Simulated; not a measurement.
## 1T-FeBrI bilayer (AA) in a perpendicular field

What dipole does a perpendicular field induce in the 1T-FeBrI bilayer (AA)? A positive field points along +c.

Calculated with an electronic-structure code; plane-wave DFT, PBE-D3(BJ), built-in PAW, in the first sound run; inputs show where later runs differ.

### Step 1. The structure

The cell holds 6 atoms: 2 I, 2 Fe and 2 Br. Cell: a = 3.576 Å, b = 3.576 Å, c = 49.644 Å, α = 90.0°, β = 90.0°, γ = 120.0°. Regions: layer 1: 1T-FeBrI, 3 atoms (1 I, 1 Fe and 1 Br); layer 2: 1T-FeBrI, 3 atoms (1 I, 1 Fe and 1 Br). Vacuum lies along c.

### Step 2. Relaxation

The starting cell is a guess, so the in-plane lattice and the atoms are relaxed first, with the slab cut off from its images along the normal.

input.yaml

```yaml
crystal:
  lattice:
    - [3.575914, 0.0, 0.0]
    - [-1.787957, 3.0968323657, 0.0]
    - [0.0, 0.0, 49.643581536]
  atoms:
    - { symbol: I, position: [0.6666666667, 0.3333333333, 0.4058933577] }
    - { symbol: Fe, position: [0.0, 0.0, 0.4398071078], spin: 4.0 }
    - { symbol: Br, position: [0.3333333333, 0.6666666667, 0.4672666647] }
    - { symbol: I, position: [0.6666666667, 0.3333333333, 0.5327333353] }
    - { symbol: Fe, position: [0.0, 0.0, 0.5666470854], spin: -4.0 }
    - { symbol: Br, position: [0.3333333333, 0.6666666667, 0.5941066423] }
  periodic: [true, true, false]
magnetization:
  spin_polarized: true
kpoints:
  mp_grid: { grid: [12, 12, 1] }
hamiltonian:
  xc: pbe
  dispersion: d3bj
scf:
  occupations: { method: fermi_dirac, width: 0.05 }
  convergence: { dr2_threshold: 1.0e-09 }
relax:
  f_tol: 0.004
  max_steps: 90
  cell: {}
output:
  write_potential: true
  write_density: true
  volumetric_format: npy
```

On the command line:

```bash
$ dft run input.yaml --threads 4 --pin off --max-ram 12288MiB --backend cpu --events-out ev --progress --plain --runs-dir out
```

Numbers of over 12 decimals in the logs are rounded to 6 here.

The program printed:

```text
Warning: relax.cell: scf.convergence.dr2_threshold = 1e-9 eV is looser than the 1.60353141746e-10 eV advised for a relaxation that steers and ends on the stress (1e-10 eV for each atom of the cell: 6, times the square of relax.cell.stress_2d_tol = 0.05 N/m over 19.3 Å (the atoms' height at the walk's start and 5 Å past either face), 2.585e-2 GPa, over a crystal's default 0.05). What an SCF threshold leaves in a stress goes as its square root, and in the free energy as the threshold itself, and one threshold admits the most on a small cell: [figures from the program's tests cut] Set scf.convergence.dr2_threshold to 1.60353141746e-10 eV or tighter. [rest of the remark cut]
Engine: dft, aarch64-unknown-linux-gnu
Pseudopotentials: kind: paw
Pseudopotential: I, paw, valence charge 17, recommended cutoff 420 eV (normal), I.paw
Pseudopotential: Fe, paw, valence charge 16, recommended cutoff 420 eV (normal), Fe.paw
Pseudopotential: Br, paw, valence charge 7, recommended cutoff 420 eV (normal), Br.paw
Functional definition: PBE
  parameter kappa = 0.804
  parameter beta = 0.066725
  exchange = pbe_x(kappa = kappa, mu = beta*pi^2/3)
  correlation = pbe_c(beta = beta)
Crystal: 6 atoms, lattice volume = 549.753 Å³
Basis set: ecut = 420 eV, 10575 PW (Γ), exchange–correlation on 48×48×720 points (8 copies of the dense FFT grid, shifted against one another)
Bands: 53, of which v1, the nominal top of the filled ones, is band 40 counted from 1 (39 counted from 0)
Symmetry: 6 space group operations
Space group: P3m1 (ITA 156), of the structure as read, at distance tolerance 8.2e-5 Å
Magnetic group: BNS 156.49 (UNI 1279), of the structure as read, at distance tolerance 8.2e-5 Å
k-points: 19 of 144 (time reversal used)
Non-local potential: I, projectors of the file, l = 0: 2, l = 1: 2, l = 2: 2, l = 3: 2
Non-local potential: Fe, projectors of the file, l = 0: 3, l = 1: 2, l = 2: 3, l = 3: 1
Non-local potential: Br, projectors of the file, l = 0: 2, l = 1: 2, l = 2: 2
PAW form: soft (Blöchl's): semilocal exchange-correlation on the pseudo side does not see the compensation charge
PAW one-centre angular grid: I, 590 points (default); XC on 64 Gauss nodes
PAW one-centre angular grid: Fe, 590 points (default); XC on 64 Gauss nodes
PAW one-centre angular grid: Br, 110 points (default); XC on 64 Gauss nodes
Initial density: superposition of atomic densities (neutral atoms: chi_scale 0, normalization atom)
Starting moments: Σ|m| = 8 μB on 2 of 6 sites
Starting magnetic order: compensated ferrimagnet; no operation exchanges its spin sublattices
Initial wavefunctions: pseudopotential atomic-orbital guess
Functional: x = pbe(κ = 0.804, μ = 0.219515), c = pbe(β = 0.066725)
iter 1 solved again at ethr=8.68e-4 eV; its pass at ethr=3.10e-3 eV (dr2=6.94e-1 eV) is discarded
SCF iter   1: F=—  HF=-29553.850364 eV  |F-HF|=—  |Δ(HF+E_count)|=         —  Δρ=6.77e-3 (↑6.77e-3 ↓6.77e-3)  dr2=6.99e-1  dr2_m=9.73e-2  M=0.001 μB ∫|m|=7.979 μB  β_m=0.30  ethr=8.68e-4  ⟨swp⟩=4.2  Hψ=17786  notcnv=0  defer=10
Mixer restart at iter 1: flushing history
preconditioner: auto → LDOS  [metal: Δε(μ)=0.027 eV  Ē_g=9.982 eV  σ=0.050 eV  W_gap=0.13  n_scr=30 (ndim 8)  ℏωp=10.5 eV  f_vac=0.734  D(μ)=3.19/eV (n_scr^D=16)]
spin=Collinear: LDOS preconditioning applied to the charge; magnetization (m = ρ↑ − ρ↓) channel mixes plain (no charge-response kernel on spin).
SCF iter   2: F=—  HF=-29554.510657 eV  |F-HF|=—  |Δ(HF+E_count)|=   6.60e-1  Δρ=4.72e-3 (↑4.72e-3 ↓4.70e-3)  dr2=1.44e-1  dr2_m=6.15e-2  M=-0.010 μB ∫|m|=7.977 μB  β_m=0.41  ethr=8.68e-4  ⟨swp⟩=5.2  Hψ=5179  notcnv=0  defer=86
SCF iter   3: F=—  HF=-29555.164565 eV  |F-HF|=—  |Δ(HF+E_count)|=         —  Δρ=5.06e-3 (↑5.06e-3 ↓4.99e-3)  dr2=6.45e-2  dr2_m=1.04e-1  M=-0.015 μB ∫|m|=7.784 μB  β_m=0.41  ethr=1.80e-4  ⟨swp⟩=4.4  Hψ=4850  notcnv=0  defer=187
SCF iter   4: F=—  HF=-29555.267524 eV  |F-HF|=—  |Δ(HF+E_count)|=         —  Δρ=3.78e-3 (↑3.78e-3 ↓3.71e-3)  dr2=1.75e-2  dr2_m=6.14e-2  M=-0.019 μB ∫|m|=7.766 μB  β_m=0.41  ethr=8.06e-5  ⟨swp⟩=3.1  Hψ=3241  notcnv=0  defer=200
SCF iter   5: F=—  HF=-29555.330682 eV  |F-HF|=—  |Δ(HF+E_count)|=   6.32e-2  Δρ=2.68e-3 (↑2.68e-3 ↓2.64e-3)  dr2=9.03e-3  dr2_m=3.12e-2  M=-0.020 μB ∫|m|=7.756 μB  β_m=0.70  ethr=2.18e-5  ⟨swp⟩=2.8  Hψ=3198  notcnv=0  defer=200
SCF iter   6: F=—  HF=-29555.376018 eV  |F-HF|=—  |Δ(HF+E_count)|=   4.53e-2  Δρ=3.86e-4 (↑3.86e-4 ↓3.77e-4)  dr2=7.55e-4  dr2_m=4.73e-4  M=-0.024 μB ∫|m|=7.729 μB  β_m=0.73  ethr=1.13e-5  ⟨swp⟩=3.0  Hψ=4232  notcnv=0  defer=205
SCF iter   7: F=—  HF=-29555.376839 eV  |F-HF|=—  |Δ(HF+E_count)|=   8.20e-4  Δρ=2.63e-4 (↑2.39e-4 ↓2.63e-4)  dr2=3.76e-4  dr2_m=1.52e-4  M=-0.025 μB ∫|m|=7.729 μB  β_m=0.87  ethr=9.44e-7  ⟨swp⟩=3.1  Hψ=4291  notcnv=0  defer=210
SCF iter   8: F=—  HF=-29555.377237 eV  |F-HF|=—  |Δ(HF+E_count)|=   3.99e-4  Δρ=1.64e-4 (↑1.64e-4 ↓1.58e-4)  dr2=3.71e-4  dr2_m=5.88e-5  M=-0.024 μB ∫|m|=7.731 μB  β_m=0.84  ethr=4.71e-7  ⟨swp⟩=2.9  Hψ=4195  notcnv=0  defer=210
SCF iter   9: F=—  HF=-29555.377312 eV  |F-HF|=—  |Δ(HF+E_count)|=   7.45e-5  Δρ=8.04e-5 (↑6.51e-5 ↓8.04e-5)  dr2=7.44e-5  dr2_m=1.05e-5  M=-0.024 μB ∫|m|=7.731 μB  β_m=0.84  ethr=4.64e-7  ⟨swp⟩=2.9  Hψ=3985  notcnv=0  defer=210
SCF iter  10: F=—  HF=-29555.377332 eV  |F-HF|=—  |Δ(HF+E_count)|=   1.96e-5  Δρ=4.82e-5 (↑3.42e-5 ↓4.82e-5)  dr2=2.81e-5  dr2_m=2.05e-6  M=-0.025 μB ∫|m|=7.730 μB  β_m=0.74  ethr=9.30e-8  ⟨swp⟩=2.9  Hψ=4210  notcnv=0  defer=210
SCF iter  11: F=—  HF=-29555.377332 eV  |F-HF|=—  |Δ(HF+E_count)|=   8.52e-7  Δρ=1.10e-5 (↑1.10e-5 ↓9.98e-6)  dr2=1.05e-6  dr2_m=3.77e-7  M=-0.025 μB ∫|m|=7.730 μB  β_m=0.73  ethr=3.51e-8  ⟨swp⟩=3.0  Hψ=3939  notcnv=0  defer=210
SCF iter  12: F=—  HF=-29555.377334 eV  |F-HF|=—  |Δ(HF+E_count)|=   2.09e-6  Δρ=4.13e-6 (↑3.09e-6 ↓4.13e-6)  dr2=1.16e-7  dr2_m=4.35e-8  M=-0.025 μB ∫|m|=7.729 μB  β_m=0.85  ethr=1.32e-9  ⟨swp⟩=3.3  Hψ=4202  notcnv=0  defer=210
SCF iter  13: F=—  HF=-29555.377335 eV  |F-HF|=—  |Δ(HF+E_count)|=   1.98e-7  Δρ=1.96e-6 (↑1.77e-6 ↓1.96e-6)  dr2=1.89e-8  dr2_m=9.74e-9  M=-0.025 μB ∫|m|=7.729 μB  β_m=0.92  ethr=1.46e-10  ⟨swp⟩=3.0  Hψ=4064  notcnv=0  defer=210
SCF iter  14: F=—  HF=-29555.377335 eV  |F-HF|=—  |Δ(HF+E_count)|=   3.24e-8  Δρ=1.11e-6 (↑1.11e-6 ↓1.03e-6)  dr2=2.45e-8  dr2_m=2.79e-9  M=-0.025 μB ∫|m|=7.729 μB  β_m=0.89  ethr=2.37e-11  ⟨swp⟩=3.0  Hψ=4371  notcnv=0  defer=210
[...]
iter 6 met the thresholds in force, and the SCF goes on: an eigenvalue changes by 0.68 meV, over its tolerance of 0.05 meV (output.eigenvalues, Limitations)
SCF iter   6: F=-29556.313750 eV  HF=-29556.313750 eV  |F-HF|=7.28e-10  |Δ(HF+E_count)|=   1.04e-7  Δρ=5.86e-8 (↑5.86e-8 ↓4.65e-8)  dr2=1.87e-10  dr2_m=9.92e-12  M=-0.040 μB ∫|m|=8.005 μB  β_m=0.66  ethr=1.00e-12  ⟨swp⟩=26.2  Hψ=16080  notcnv=0
iter 7 met the thresholds in force, and the SCF goes on: an eigenvalue changes by 3.49 meV, over its tolerance of 0.05 meV (output.eigenvalues, Limitations)
SCF iter   7: F=-29556.313750 eV  HF=-29556.313750 eV  |F-HF|=2.27e-9  |Δ(HF+E_count)|=   1.60e-9  Δρ=3.13e-8 (↑3.13e-8 ↓2.85e-8)  dr2=4.63e-11  dr2_m=2.59e-12  M=-0.040 μB ∫|m|=8.005 μB  β_m=1.00  ethr=1.00e-12  ⟨swp⟩=8.6  Hψ=10134  notcnv=0
Mixer restart at iter 7: flushing history
iter 8 met the thresholds in force, and the SCF goes on: an eigenvalue changes by 0.10 meV, over its tolerance of 0.05 meV (output.eigenvalues, Limitations)
SCF iter   8: F=-29556.313750 eV  HF=-29556.313750 eV  |F-HF|=3.13e-10  |Δ(HF+E_count)|=   1.90e-9  Δρ=5.65e-8 (↑4.22e-8 ↓5.65e-8)  dr2=1.64e-10  dr2_m=6.24e-12  M=-0.040 μB ∫|m|=8.005 μB  β_m=1.00  ethr=1.00e-12  ⟨swp⟩=8.5  Hψ=9936  notcnv=0  κ⁻¹=1.0e0(r=1)
iter 9 met the thresholds in force, and the SCF goes on: an eigenvalue changes by 0.21 meV, over its tolerance of 0.06 meV (output.eigenvalues, Limitations)
SCF iter   9: F=-29556.313750 eV  HF=-29556.313750 eV  |F-HF|=6.40e-10  |Δ(HF+E_count)|=  1.53e-10  Δρ=1.00e-7 (↑1.00e-7 ↓9.62e-8)  dr2=6.96e-10  dr2_m=2.78e-11  M=-0.040 μB ∫|m|=8.005 μB  β_m=1.00  ethr=1.00e-12  ⟨swp⟩=5.8  Hψ=8979  notcnv=0  κ⁻¹=1.0e-1(r=2)
SCF iter  10: F=-29556.313750 eV  HF=-29556.313750 eV  |F-HF|=7.28e-12  |Δ(HF+E_count)|=  1.67e-10  Δρ=6.57e-8 (↑6.57e-8 ↓6.43e-8)  dr2=3.08e-10  dr2_m=1.19e-11  M=-0.040 μB ∫|m|=8.005 μB  ethr=1.00e-12  ⟨swp⟩=5.4  Hψ=8077  notcnv=0
WARN: dispersion: an atom stands within reach of a switch of its C6 between two reference coordination numbers of its element: through that C6 alone, e_disp changes by 0.025 eV or more while the distances to its neighbours run over a stretch of 0.05 Å that contains this geometry (sites counted from 0 in the run's list of atoms or, in a supercell that it derives, in that cell's: here a list of 6) — site 1 (Fe): coordination number 5.300 (about 5.06 to 5.54 with every neighbour 0.05 Å farther or nearer), switch near 5.393 between the references 1.648 (weight 1.00) and 9.138 (weight 0.00), e_disp changing by some 0.14 eV; [rest of the remark cut]
SCF 18 converged in 10 iterations: F = -29556.313750 eV  dr2 = 3.08e-10
relax step  18: F+E_penalty+E_count = -29556.31375026 eV  Δ(F+E_penalty+E_count) = -6.279e-5 eV  max|allowed force component| = 2.242e-3 eV/Å  Δτ_max = 0.0000 Å  P = +0.015 N/m  Ω = 629.781 Å³  fix = [c, alpha, beta]  reactions: c +0.000 N/m  stress off target by 1.47e-2 N/m on what of the cell is left free  SCF on the basis re-selected at this cell (its energy is not comparable with the rows above)  (10 SCF iters)
basis re-selected at this cell: Δ(F+E_penalty+E_count) = -6.279e-5 eV, ΔP = -0.001 N/m vs the last step (what re-selecting the basis moved, of the pressure what is left beyond the Pulay correction that the steps carried, after the strain that the cell walked since its last selection, with what the two solves' SCF thresholds leave and, on support functions, any second-order correction that the steps lacked; it is no m [...]
WARN: The output density's exchange-correlation potential varies sharply where the density is thin. Do not read a vacuum level from v_tot or v_xc, or from such a field of the output density. On a cell that repeats whose density bears no net charge and no dipole along the vacuum's axis use v_es (v_loc + v_h of the components); under efield.dipole_correction with no amplitude use v_es + v_field, which holds any externa [...]
dispersion: the relaxed geometry stands within reach of a switch of an atom's C6, across which e_disp changes (each atom's share, over what another start of this relaxation can change, by strains that relax.cell.fix and crystal.periodic leave, which move a neighbour at the mean distance by 0.05 Å at the most, and each atom moved with its periodic images by 0.025 Å at the most, and none along a coordinate that relax.c [...]
SCF converged after 10 iterations
an eigenvalue changed by more than its tolerance at an iteration that met the thresholds in force, so the SCF went on 4 times, its first undamped step at iteration 7: the last check found none over its tolerance
Magnetization: -0.0396 μB (39.9802 up, 40.0198 down)
Absolute magnetization: 8.0047 μB (∫|ρ↑−ρ↓|, with the PAW one-centre terms)
Spin contamination: 3.8961 ħ² per cell (⟨S²⟩ above its minimum at these occupations)
Per-site moments (μB) at R_I (Å): [(0.175571, 1.145771), (3.409780, 1.087762), (0.135460, 1.087762), (-0.179810, 1.144818), (-3.431131, 1.088479), (-0.145619, 1.088479)]
Free energy (F): -29556.313750 eV
Harris-Foulkes:  -29556.313750 eV  (|F-HF|=7.28e-12)
Internal energy: -29556.270427 eV  (E = F + TS)
E sigma→0 (E₀):  -29556.292089 eV
Entropy (-TS):   -0.043323 eV (-7.221 meV/atom)
Fermi energy:    -4.991736 eV
--- Per-component energies (eV) ---
  E_band       = -2521.507334
  E_kinetic    = 1327.041326
  E_local      = -397689.575111  (includes V_loc(G=0)·N_el)
  E_nonlocal   = 420.092967
  E_hartree    = 197824.133964
  E_xc         = -1012.459501
  E_vxc        = -756.701454  (∫ρ·V_xc dr)
  E_paw        = -16869.715828  (= ΣΔE_a)
  E_vpaw       = -1470.633754  (= ΣTr[D̂ρ^β])
  E_aug_tail   = 0.001694  (compensation charges beyond the density's cutoff)
  E_ewald      = 186445.959266
  E_disp       = -1.749203  (pairwise vdW)
  E_smearing   = -0.043323  (= −TS)
  E_closure    = -0.000000  (closes the sum)
  Σ components = -29556.313750   (vs F -29556.313750, Δ=0.00e0)
--- Forces (eV/Å), atoms counted from 1 ---
  atom   1  I     -0.00000000     0.00000000     0.00041913
  atom   2  Fe     0.00000000     0.00000000    -0.00200832
  atom   3  Br     0.00000000     0.00000000     0.00204440
  atom   4  I      0.00000000     0.00000000     0.00177887
  atom   5  Fe     0.00000000     0.00000000    -0.00224235
  atom   6  Br     0.00000000     0.00000000     0.00000831
  max |Σ_I F_I| component: 3.21e-8 eV/Å
--- 2D stress c σ (N/m, compression-positive) ---
        0.014731       0.000000       0.000000
        0.000000       0.014731       0.000000
        0.000000       0.000000       0.000000
  P = ½ c Tr σ = 0.0147 N/m
--- Band table (eV; the first three rows and the last of 38) ---
  k-point 0 ↑: bands = [... 36 lower, -6.1485, -5.3184, -5.3184, -5.2834, -5.2834, -4.6986, -3.4115, -3.4115, ... 9 higher]
  k-point 1 ↑: bands = [... 36 lower, -6.2932, -5.6459, -5.3766, -5.2365, -5.1752, -4.6201, -3.5951, -3.4538, ... 9 higher]
  k-point 2 ↑: bands = [... 36 lower, -6.5793, -6.2246, -5.5035, -5.2340, -4.9944, -4.5060, -3.8342, -3.5401, ... 9 higher]
  k-point 18 ↓: bands = [... 36 lower, -7.4936, -6.4595, -6.0407, -4.8581, -4.7856, -4.6381, -3.9251, -3.6070, ... 9 higher]
  the weakly bound empty levels are not read free of the cell's end (no_gap_told)
--- Relaxed structure (16 steps of the walk, 12 accepted, 2 SCFs on fresh bases) ---
  F+E_penalty+E_count = -29556.31375026 eV   max|allowed force component| = 2.242e-3 eV/Å   (the final SCF, on the basis selected at the relaxed cell)
  cell:  # Å, volume = 629.7809 Å³
    - [3.827347, 0, 0]
    - [-1.913674, 3.314580, 0]
    - [0, 0, 49.643581536]
  atoms:
    - { symbol: I, position: [0.666667, 0.333333, 0.404492] }
    - { symbol: Fe, position: [0, 0, 0.438393] }
    - { symbol: Br, position: [0.333333, 0.666667, 0.467381] }
    - { symbol: I, position: [0.666667, 0.333333, 0.533163] }
    - { symbol: Fe, position: [0, 0, 0.566987] }
    - { symbol: Br, position: [0.333333, 0.666667, 0.596039] }
```

Run time: 14 min. Hardware: 4 threads of Arm Neoverse V1, shared host; peak memory 1.8 GiB.

Relaxation path:

```tsv
step	energy less that of the first step (eV)	largest force component (eV/Å)	volume (Å³)
1	0.0000	1.2508	549.75
2	-0.7756	1.3990	596.01
3	-0.3971	1.4562	629.01
4	-0.7615	0.9716	624.03
5	-0.8003	0.6513	597.74
6	-0.8922	0.4497	622.72
7	-0.9067	0.3570	634.05
8	-0.9159	0.2578	635.61
9	-0.9271	0.0937	631.86
10	-0.9242	0.4125	625.87
11	-0.9287	0.0711	629.81
12	-0.9281	0.1847	627.50
13	-0.9294	0.0193	628.63
14	-0.9295	0.0113	628.48
15	-0.9295	0.0022	628.38
16*	-0.9363	0.0030	628.38
17	-0.9364	0.0022	629.78
18*	-0.9364	0.0022	629.78
```

Relaxation steps marked * repeat the geometry before them on a plane-wave basis chosen anew for their cell, so energy and pressure can jump there. Relaxation steps 3, 4, 10, 12 were tried and not accepted.

Forces are held to the 6 operations that the run works with; a distortion that breaks them can't arise in this run.

```tsv
cell as run	before	after	change
a (Å)	3.576	3.827	+7.0 %
b (Å)	3.576	3.827	+7.0 %
```

The atoms that moved most (Å, along periodic axes as changes of fractional coordinates times the final cell, across vacuum about the mean position):

```tsv
atom	dx	dy	dz	length
Br6	0.000	0.000	0.096	0.096
Fe2	0.000	0.000	-0.070	0.070
I1	0.000	0.000	-0.070	0.070
I4	0.000	0.000	0.021	0.021
Fe5	0.000	0.000	0.017	0.017
Br3	0.000	0.000	0.006	0.006
```

The relaxed structure:

```xyz
6
Lattice="3.8273 0.0000 0.0000 -1.9137 3.3146 0.0000 0.0000 0.0000 49.6436" Properties=species:S:1:pos:R:3
I     1.9137    1.1049   20.0804
Fe    0.0000    0.0000   21.7634
Br    0.0000    2.2097   23.2025
I     1.9137    1.1049   26.4681
Fe    0.0000    0.0000   28.1473
Br    0.0000    2.2097   29.5895
```

This step gave:

* energy at zero smearing: -29556.2921 eV
* total moment: -0.03961 μB
* site moments: 0.1756, 3.410, 0.1355, -0.1798, -3.431, -0.1456 μB

Site moment by atom:

```tsv
atom	site moment (μB)
I1	0.18
Fe2	3.41
Br3	0.14
I4	-0.18
Fe5	-3.43
Br6	-0.15
```

The lattice constant a goes from 3.576 to 3.827 Å.

[end of part 1 of 4]

[Logs are printed without paths, hosts, clocks, repeated set-up lines and the standing remarks that a program may print on its own settings, such as how far it seeks lower states.]

[Hosts, paths, dates, database ids (printed as entryN), source tags and the programs' standing remarks are cut or masked in the printed files.]

[Maps of the electrostatic potential energy from the program leave out the sawtooth potential of an applied field or a dipole correction, so their vacuum need not be flat; planar profiles and work functions include it.]
